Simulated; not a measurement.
**From PBE to G0W0: PtSe2/PtSe2 (1T bilayer)**

Aim: the quasiparticle gap of PtSe2/PtSe2 (1T bilayer), starting from PBE.

Program: an electronic-structure code. Level of theory: PBE, then G0W0 on it, plane waves, PAW. Results are calculated unless marked as measured.

## (1) Starting point

The cell holds 6 atoms: 2 Pt and 4 Se. Its edges and angles: a = 3.710 Å, b = 3.710 Å, c = 39.600 Å, α = 90.0°, β = 90.0°, γ = 120.0°. Regions: layer 1 (PtSe2), 3 atoms (1 Pt and 2 Se); layer 2 (PtSe2), 3 atoms (1 Pt and 2 Se). Vacuum lies along c.

The structure was relaxed with PBE-D3(BJ). The runs that relaxed it are not among those shown. Spin-orbit coupling is left out unless a step names it. The default PAW set here is soft_2. Its files were made with PBE. The Coulomb interaction is cut off across the vacuum.

## (2) The PBE band structure

Levels along a band path, at the cheap level, show where the edges lie and whether the meshes to come will hold them.

This step: DFT, PBE, plane waves, PAW.

Input file input.yaml:

```yaml
crystal:
  lattice:
    - [3.7095733006, 0.0, 0.0]
    - [-1.8547866503, 3.2125847155, 0.0]
    - [0.0, 0.0, 39.6]
  atoms:
    - { symbol: Pt, position: [0.0, 0.0, 0.429850082] }
    - { symbol: Se, position: [0.3333333333, 0.6666666667, 0.4631258126] }
    - { symbol: Se, position: [0.6666666667, 0.3333333333, 0.3963541962] }
    - { symbol: Pt, position: [0.3333333333, 0.6666666667, 0.570149918] }
    - { symbol: Se, position: [0.6666666667, 0.3333333333, 0.6036458038] }
    - { symbol: Se, position: [0.0, 0.0, 0.5368741874] }
  periodic: [true, true, false]
kpoints:
  mp_grid: { grid: [6, 6, 1] }
  band_path:
    path:
      - [0, 0, 0]
      - [0.5, 0, 0]
      - [0.3333333333333, 0.3333333333333, 0]
      - [0, 0, 0]
    npoints: 10
hamiltonian:
  xc: pbe
scf:
  occupations: { method: fermi_dirac, width: 0.02 }
  n_extra_bands: 6
output:
  eigenvalues: true
  write_density: true
  write_potential: true
  elf: true
  volumetric_format: npy
```

On the command line:

```
> dft run input.yaml --threads 8 --pin off --max-ram 17510MiB --backend cpu --events-out ev --progress --plain --runs-dir out
```

Numbers of over 12 decimals in the logs are rounded to 6 here.

Log:

```text
scf.n_extra_bands = 6 over 50 filled bands (N_el = 100.0): the run solves 56 bands
Engine: dft, aarch64-unknown-linux-gnu
Pseudopotentials: kind: paw
Pseudopotential: Pt, paw, valence charge 18, recommended cutoff 420 eV (normal), Pt.paw
Pseudopotential: Se, paw, valence charge 16, recommended cutoff 420 eV (normal), Se.paw
Functional definition: PBE
  parameter kappa = 0.804
  parameter beta = 0.066725
  exchange = pbe_x(kappa = kappa, mu = beta*pi^2/3)
  correlation = pbe_c(beta = beta)
Crystal: 6 atoms, lattice volume = 471.926 Å³
Basis set: ecut = 420 eV, 9289 PW (Γ)
Bands: 56, of which v1, the nominal top of the filled ones, is band 50 counted from 1 (49 counted from 0)
Symmetry: 12 space group operations
Space group: P-3m1 (ITA 164), of the structure as read, at distance tolerance 7.8e-5 Å
k-points: 7 of 36
Non-local potential: Pt, projectors of the file, l = 0: 3, l = 1: 2, l = 2: 2, l = 3: 1
Non-local potential: Se, projectors of the file, l = 0: 2, l = 1: 2, l = 2: 3, l = 3: 1
PAW form: soft (Blöchl's): semilocal exchange-correlation on the pseudo side does not see the compensation charge
PAW one-centre angular grid: Pt, 590 points (default); XC on 64 Gauss nodes
PAW one-centre angular grid: Se, 590 points (default); XC on 64 Gauss nodes
Initial density: superposition of atomic densities (neutral atoms: chi_scale 0, normalization atom), corrected by the library's trained network
Initial wavefunctions: pseudopotential atomic-orbital guess
Functional: x = pbe(κ = 0.804, μ = 0.219515), c = pbe(β = 0.066725)
SCF iter   1: F=—  HF=-46924.651921 eV  |F-HF|=—  |Δ(HF+E_count)|=         —  Δρ=1.71e-3  dr2=3.52e-2  ethr=1.77e-3  ⟨swp⟩=13.1  Hψ=2152  notcnv=0
preconditioner: auto → Resta (q_TF=auto, 2.107 Å⁻¹)  ε∞=3.0  [insulator: Δε(μ)=0.966 eV  Ē_g=7.990 eV  σ=0.020 eV  W_gap=1.00  n_scr=80 (ndim 8)  ℏωp=11.3 eV  f_vac=0.710  D(μ)=0.00/eV (n_scr^D=0)  ε∞_Penn≈3.0  vacuum switching on, ρ_ref=4.6e-3 e/Å³]
SCF iter   2: F=—  HF=-46924.642371 eV  |F-HF|=—  |Δ(HF+E_count)|=   9.55e-3  Δρ=1.41e-3  dr2=5.37e-2  ethr=3.52e-5  ⟨swp⟩=4.1  Hψ=1052  notcnv=0  defer=12
SCF iter   3: F=—  HF=-46924.638412 eV  |F-HF|=—  |Δ(HF+E_count)|=   3.96e-3  Δρ=5.33e-4  dr2=3.81e-3  ethr=3.52e-5  ⟨swp⟩=3.1  Hψ=532  notcnv=0  defer=12
SCF iter   4: F=—  HF=-46924.638607 eV  |F-HF|=—  |Δ(HF+E_count)|=   1.95e-4  Δρ=3.83e-4  dr2=9.72e-4  ethr=3.81e-6  ⟨swp⟩=3.0  Hψ=651  notcnv=0  defer=12
SCF iter   5: F=—  HF=-46924.638617 eV  |F-HF|=—  |Δ(HF+E_count)|=   9.52e-6  Δρ=7.25e-5  dr2=2.58e-5  ethr=9.72e-7  ⟨swp⟩=3.0  Hψ=595  notcnv=0  defer=12
SCF iter   6: F=—  HF=-46924.638736 eV  |F-HF|=—  |Δ(HF+E_count)|=   1.19e-4  Δρ=2.79e-5  dr2=5.05e-6  ethr=2.58e-8  ⟨swp⟩=3.7  Hψ=913  notcnv=0  defer=12
SCF iter   7: F=—  HF=-46924.638744 eV  |F-HF|=—  |Δ(HF+E_count)|=   7.55e-6  Δρ=7.96e-6  dr2=4.42e-7  ethr=5.05e-9  ⟨swp⟩=2.9  Hψ=624  notcnv=0  defer=12
SCF iter   8: F=-46924.638745 eV  HF=-46924.638745 eV  |F-HF|=1.29e-7  |Δ(HF+E_count)|=   8.14e-7  Δρ=2.79e-6  dr2=3.42e-8  ethr=1.00e-10  ⟨swp⟩=14.3  Hψ=1538  notcnv=0
SCF 1 converged in 8 iterations: F = -46924.638745 eV  dr2 = 3.42e-8
  greatest PAW one-centre occupation: 1.000 electrons in one spin orbital (limit 2), on the Pt atom at site 3 (counted from 0), in its partial waves of l = 0
NSCF: frozen V_eff on 31 k-points
WARN: The output density's exchange-correlation potential varies sharply where the density is thin. Do not read a vacuum level from v_tot or v_xc, or from such a field of the output density. On a cell that repeats whose density bears no net charge and no dipole along the vacuum's axis use v_es (v_loc + v_h of the components); under efield.dipole_correction with no amplitude use v_es + v_field, which holds any externa [...]
SCF converged after 8 iterations
Free energy (F): -46924.638745 eV
Harris-Foulkes:  -46924.638745 eV  (|F-HF|=1.29e-7)
Internal energy: -46924.638745 eV  (E = F + TS)
E sigma→0 (E₀):  -46924.638745 eV
Fermi energy:    -4.746281 eV
--- Per-component energies (eV) ---
  E_band       = -3696.376784
  E_kinetic    = 1747.537286
  E_local      = -503256.219017  (includes V_loc(G=0)·N_el)
  E_nonlocal   = -1981.784931
  E_hartree    = 250249.048293
  E_xc         = -940.142641
  E_vxc        = -998.055788  (∫ρ·V_xc dr)
  E_paw        = -26555.395308  (= ΣΔE_a)
  E_vpaw       = 294.068598  (= ΣTr[D̂ρ^β])
  E_aug_tail   = -0.001962  (compensation charges beyond the density's cutoff)
  E_ewald      = 233812.319536
  E_smearing   = -0.000000  (= −TS)
  E_closure    = 0.000000  (closes the sum)
  Σ components = -46924.638745   (vs F -46924.638745, Δ=0.00e0)
--- Band table (eV; the first three rows and the last of 7) ---
  k-point 0: bands = [... 46 lower, -5.7700, -5.6292, -5.6292, -5.5022, -2.7943, -2.7943, -2.6659, -2.6659, ... 2 higher]
  k-point 1: bands = [... 46 lower, -5.8695, -5.8481, -5.6824, -5.2336, -4.0925, -3.7960, -3.1546, -2.9414, ... 2 higher]
  k-point 2: bands = [... 46 lower, -6.6058, -6.4919, -6.4482, -6.0836, -4.1517, -3.4432, -3.2568, -2.9452, ... 2 higher]
  k-point 6: bands = [... 46 lower, -6.7213, -6.6177, -6.6167, -6.6167, -4.2793, -3.9179, -3.9179, -3.5480, ... 2 higher]
```

Run time: 3.8 s. Hardware: 8 threads of Arm Neoverse V2, shared host; peak memory 1.4 GiB.

Numbers from this step:

```yaml
filled_bands: 50
gap: 0.6602 eV
valence_top_at: k = (0.067, 0.067, 0.000)
conduction_bottom_at: k = (0.250, 0.000, 0.000)
least_direct_gap: 1.104 eV
cell_height: 39.6 Å
thickness_between_outer_atoms: 8.209 Å
ionisation_potential_top_face: 5.137 eV
electron_affinity_top_face: 4.477 eV
```

The gap is indirect, with the least direct gap 0.44 eV higher.

The electronic bands at the labelled points (eV, zero at the top of the highest nominally filled band):

```csv
point,band 47,band 48,band 49,band 50,band 51,band 52,band 53,band 54
Γ,-0.63,-0.49,-0.49,-0.36,2.34,2.34,2.47,2.47
halfway,-0.99,-0.97,-0.82,-0.59,0.66,1.37,1.87,2.13
M,-2.45,-2.27,-2.23,-1.77,1.60,1.96,2.16,2.33
halfway,-1.92,-1.63,-1.57,-1.45,1.12,1.33,1.77,1.90
K,-1.58,-1.48,-1.48,-1.48,0.86,1.22,1.22,1.59
halfway,-1.41,-1.10,-0.71,-0.49,0.97,1.14,1.37,1.79
Γ,-0.63,-0.49,-0.49,-0.36,2.34,2.34,2.47,2.47
```

Valence density in the ca plane at fractional y = 0.000, with atoms of Pt and Se within 0.2 Å of it. It is the smooth field of the valence electrons, not physical close to the nuclei.

Ten steps, logarithmic in the rise over the least value, from '0' (0 e/Å³) to '9' (31 e/Å³), each cell a mean:
```
00000000000000000000024676420000024886210000
00000000000000000000013455310000012443210000
00000000000000000000111222111000001121111111
00000000000000000001111111111100000011111111
00000000000000000001111101111100000001122222
00000000000000000001111111111100000001122221
00000000000000000000111111111000000111111111
00000000000000000000012343210000012232111000
00000000000000000000014666410000013674210000
00000000000000000000025777520000025997210000
```
Columns run along c (16.0 Å, from fractional 0.21 to 0.62 of the cell), rows up along a (3.7 Å). Atoms in or near the plane, at fractional coordinates: Pt at (0.43, 0.00), Se at (0.54, 0.00).

Electrostatic potential energy in the ca plane at fractional y = 0.000, with atoms of Pt and Se within 0.2 Å of it. With pseudopotentials it is smooth inside the atoms' cores, unlike the true potential.

Ten even steps from '0' (-43 eV) to '9' (0 eV), each cell a mean:
```
99999999999999999999971000179999964664489999
99999999999999999999985101489999985444789999
99999999999999999999988656889999998767888999
99999999999999999998888888888899999988878888
99999999999999999998778999877899999998877777
99999999999999999998888999888899999998877787
99999999999999999999888878888999999888888888
99999999999999999999987323689999986545789999
99999999999999999999983000279999974554589999
99999999999999999999970000079999964675489999
```
Columns run along c (16.0 Å, from fractional 0.21 to 0.62 of the cell; values clipped at the 3rd and 97th percentile), rows up along a (3.7 Å). Atoms in or near the plane, at fractional coordinates: Pt at (0.43, 0.00), Se at (0.54, 0.00).

## (3) G0W0 on the 6×6×1 mesh

Now the one-shot GW correction: screening in the RPA, then the self-energy of the levels asked for.

This step: G0W0 on PBE, plane waves, PAW.

input.yaml, the sections that differ from step 2:

```yaml
kpoints:
  mp_grid: { grid: [6, 6, 1] }
scf:
  occupations: { method: fixed }
  convergence: { dr2_threshold: 1.0e-10 }
gw:
  n_empty_bands: 696
  ecut_chi: 75.0
  qp_bands: [v2, c2]
  qp_kpoints: band_edges
  screening: { model: contour_deformation }
# crystal, hamiltonian: as in step 2
# output: removed
```

Log:

```text
[...]
Crystal: 6 atoms, lattice volume = 471.926 Å³
Basis set: ecut = 420 eV, 9289 PW (Γ)
Bands: 60, of which v1, the nominal top of the filled ones, is band 50 counted from 1 (49 counted from 0)
Symmetry: 12 space group operations
[...]
k-points: 7 of 36
[...]
SCF iter   1: F=—  HF=-46924.653521 eV  |F-HF|=—  |Δ(HF+E_count)|=         —  Δρ=1.71e-3  dr2=3.39e-2  ethr=1.77e-3  ⟨swp⟩=6.7  Hψ=1629  notcnv=0  defer=49
[...]
SCF iter  10: F=-46924.638745 eV  HF=-46924.638745 eV  |F-HF|=1.82e-10  |Δ(HF+E_count)|=   3.22e-9  Δρ=9.24e-8  dr2=4.77e-11  ethr=1.00e-12  ⟨swp⟩=22.1  Hψ=3038  notcnv=0
SCF 1 converged in 10 iterations: F = -46924.638745 eV  dr2 = 4.77e-11
[...]
NSCF: frozen V_eff on 7 k-points
G₀W₀ screening: q 1/7
[... further progress lines ...]
SCF converged after 10 iterations
Free energy (F): -46924.638745 eV
[...]
Internal energy: -46924.638745 eV  (E = F + TS)
E sigma→0 (E₀):  -46924.638745 eV
Fermi energy:    -5.233655 eV
[...]
--- Band table (eV; the first three rows and the last of 7) ---
  k-point 0: bands = [... 46 lower, -5.7701, -5.6292, -5.6292, -5.5022, -2.7944, -2.7944, -2.6659, -2.6659, ... 6 higher]
  k-point 1: bands = [... 46 lower, -5.8695, -5.8481, -5.6825, -5.2337, -4.0926, -3.7960, -3.1546, -2.9415, ... 6 higher]
  k-point 2: bands = [... 46 lower, -6.6058, -6.4919, -6.4482, -6.0836, -4.1518, -3.4433, -3.2568, -2.9452, ... 6 higher]
  k-point 6: bands = [... 46 lower, -6.7213, -6.6177, -6.6167, -6.6167, -4.2793, -3.9179, -3.9179, -3.5481, ... 6 higher]
  ° read free of the cell's end (the report's vacuum.weakly_bound_levels)
--- G₀W₀: contour deformation, 7 samples at zero and on the imaginary axis and 1 off it, 36 q-points, 696 empty bands' worth ---
  eigenvalues of the whole cell's RPA ε∞ on this k-mesh (on a slab, of 1 + 4πα/V) = 1.2476, 6.2740, 6.2740; static W/v taken at q = 0 is 0.332335
  bands read: the sum over 746 bands ends inside a degenerate multiplet in 2 slots, whose members it reads at an even weight; the widest, k=0: bands 746 to 747 (counted from 1) at 1/2 each
  gw.qp_kpoints: band_edges: 6 of 7 stored k-points solved, in 1 pass; an edge of the gap read off the rows below is read off those points alone
    valence top: of the k-points left out ik 3 came nearest to being solved in a further pass, in band 50 (counted from 1, as in the quasiparticle table): it holds the edge there only if its correction is more favourable than any solved in that band by at least 1.673 eV; those differ by 0.075 eV
    conduction bottom: of the k-points left out ik 3 came nearest to being solved in a further pass, in band 51 (counted from 1, as in the quasiparticle table): it holds the edge there only if its correction is more favourable than any solved in that band by at least 0.746 eV; those differ by 0.086 eV
    ik  band        ε_KS         Σx   Σc(E_QP)       V_xc       Z   E_QP_lin       E_QP  E_QP is
     0    49     -5.6292   -17.6924     1.3134   -16.1385  0.7160    -5.8719    -5.8697  root
     0    50     -5.5022   -16.6412     1.1069   -15.2922  0.7146    -5.7465    -5.7443  root
     0    51     -2.7944   -17.0176    -2.9856   -20.4514  0.6849    -2.3327    -2.3461  root
     0    52     -2.7944   -17.0176    -2.9856   -20.4514  0.6849    -2.3327    -2.3461  root
     1    49     -5.6825   -19.4748     1.7191   -17.5166  0.7159    -5.9237    -5.9215  root
     1    50     -5.2337   -19.1720     1.4220   -17.5558  0.7179    -5.4291    -5.4279  root
     1    51     -4.0926   -16.1843    -2.5253   -19.0888  0.7248    -3.7078    -3.7133  root
     1    52     -3.7960   -16.2310    -2.6606   -19.2883  0.7169    -3.3918    -3.3993  root
     2    49     -6.4482   -21.1907     2.4049   -18.5237  0.7009    -6.7127    -6.7103  root
     2    50     -6.0836   -20.1409     2.1908   -17.6811  0.7026    -6.3558    -6.3526  root
     2    51     -4.1518   -16.9318    -2.6079   -19.9538  0.7201    -3.7311    -3.7378  root
     2    52     -3.4433   -16.2203    -2.9871   -19.6241  0.6957    -3.0195    -3.0266  root
     4    49     -5.8471   -18.7421     1.8221   -16.6360  0.7079    -6.1347    -6.1310  root
     4    50     -5.6253   -20.5062     1.9307   -18.3510  0.7137    -5.8517    -5.8498  root
     4    51     -4.1627   -15.3671    -2.6715   -18.4008  0.7225    -3.7955    -3.8005  root
     4    52     -3.9965   -16.6053    -2.7862   -19.8311  0.7182    -3.5488    -3.5570  root
     5    49     -6.3694   -22.6380     2.7741   -19.6046  0.6974    -6.6322    -6.6288  root
     5    50     -6.2625   -22.0364     2.6193   -19.1535  0.7019    -6.5295    -6.5261  root
     5    51     -4.1904   -15.7498    -2.6620   -18.7799  0.7211    -3.8172    -3.8224  root
     5    52     -3.6841   -16.2220    -3.0464   -19.7039  0.7073    -3.2363    -3.2485  root
     6    49     -6.6167   -24.8686     3.3633   -21.2628  0.6925    -6.8621    -6.8592  root
     6    50     -6.6167   -24.8686     3.3633   -21.2628  0.6925    -6.8621    -6.8592  root
     6    51     -4.2793   -15.3493    -2.8136   -18.5247  0.7215    -3.9125    -3.9174  root
     6    52     -3.9179   -15.9310    -2.9813   -19.3376  0.7123    -3.4843    -3.4926  root
```

It took 5.7 min on 8 threads; peak memory 11 GiB.

This step gave:

- bands summed: 746
- plane waves in the screening matrix: 745
- q-points in the mesh: 36
- G0W0 gap on the mesh: 1.510 eV
- k of the valence top: 0, 0.1667, 0
- k of the conduction bottom: 0.3333, 0.3333, 0
- starting gap on the mesh: 0.9544 eV
- Z at the valence top: 0.7179
- Z at the conduction bottom: 0.7215
- least direct G0W0 gap on the computed points: 1.715 eV

The gap on the mesh goes from 0.95 eV to 1.51 eV, a correction of +0.56 eV. Between the two edge states, bare exchange in place of the xc potential would open the gap by 4.79 eV, and correlation takes back 4.24 eV. The start differs from the 0.66 eV found before because this mesh misses an edge.

Limits: finite bands, cutoff and mesh; coarse mesh for a sheet; no spin polarisation; d states lean on the start; no spin-orbit coupling. v1 is the top filled band, c1 the lowest empty one. Levels before and after the correction, in eV, zero at the valence-band top of each column:

```
           conduction bottom  valence top
Kohn-Sham               0.95         0.00
     G0W0               1.51         0.00
```

```
                           level  occupation  energy (eV)
Kohn-Sham         (0 0.167 0) v2           2       -0.449
Kohn-Sham         (0 0.167 0) v1           2        0.000
Kohn-Sham         (0 0.167 0) c1           0        1.141
Kohn-Sham         (0 0.167 0) c2           0        1.438
Kohn-Sham  (0.333 0.333 0) v2-v1           2       -1.383
Kohn-Sham     (0.333 0.333 0) c1           0        0.954
Kohn-Sham     (0.333 0.333 0) c2           0        1.316
     G0W0         (0 0.167 0) v2           2       -0.494
     G0W0         (0 0.167 0) v1           2        0.000
     G0W0         (0 0.167 0) c1           0        1.715
     G0W0         (0 0.167 0) c2           0        2.029
     G0W0  (0.333 0.333 0) v2-v1           2       -1.431
     G0W0     (0.333 0.333 0) c1           0        1.510
     G0W0     (0.333 0.333 0) c2           0        1.935
```

(Part 1 of 2 ends here.)

[Paths, hosts, dates, memory and timing lines, banners, echoed tables and standing remarks are left out of the program output.]

[Logs are printed without paths, hosts, clocks, repeated set-up lines and the standing remarks that a program may print on its own settings, such as how far it seeks lower states.]

[Runs of the session that timed out or met a known fault of the program may be left out.]

[Cells called generated may have been cut or substituted from an entry of the Crystallography Open Database or the Materials Project.]

[Hosts, paths, dates, database ids (printed as entryN), source tags and the programs' standing remarks are cut or masked in the printed files.]
